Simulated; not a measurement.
The compound is MnS2 (1T sheet).

The cell holds 3 atoms: 1 Mn and 2 S. Its edges and angles: a = 2.984 Å, b = 2.984 Å, c = 29.382 Å, α = 90.0°, β = 90.0°, γ = 120.0°. Vacuum lies along c.

```
Mn S
1.0
     0.00000    2.10987    2.10987
     2.10987   -2.10987    0.00000
    16.96352   16.96352  -16.96352
Mn S
1 2
Direct
  0.00000 0.00000 0.31977
  0.33333 0.66667 0.36810
  0.66667 0.33333 0.27144
```

The structure was relaxed with LDA. The structure was generated from a model, not taken from a measurement. The runs that relaxed it are not among those shown. The program's search for lower electronic states was switched off, so nothing shows that the state found is the lowest. PAW set soft_2, made with PBE.

A constrained-RPA run (non-magnetic LDA; Mn d + anion p, bands v8 to c3, 6×6×1 mesh, medium accuracy) builds 11 functions on bands 11 eV wide, with 15.0 electrons in the window. The bare on-site interaction is 20.7 eV and the bare J 0.70 eV.

Q: What U and J survive the screening?

On the Mn d shell, U = 8.57 eV (41 % of the bare value), U′ = 7.41 eV, J = 0.57 eV.

The parent state is non-magnetic and the interaction static (zero frequency); U depends on the window and the orbitals, so it belongs to this model alone. A window that holds the anion p bands defines a model with explicit ligands; its U belongs to that model and is not the U of DFT+U.

The run (SCF and constrained RPA, LDA, MnS2, 3 atoms, k-mesh 9×9×1, cutoff 420 eV, screening k-mesh 6×6×1) took 3 min on 8 threads of Arm Neoverse V2, shared host.

[Paths, hosts, dates, memory and timing lines, banners, echoed tables and standing remarks are left out of the program output.]

[Logs are printed without paths, hosts, clocks, repeated set-up lines and the standing remarks that a program may print on its own settings, such as how far it seeks lower states.]

[Runs of the session that timed out or met a known fault of the program may be left out.]

[Hosts, paths, dates, database ids (printed as entryN), source tags and the programs' standing remarks are cut or masked in the printed files.]
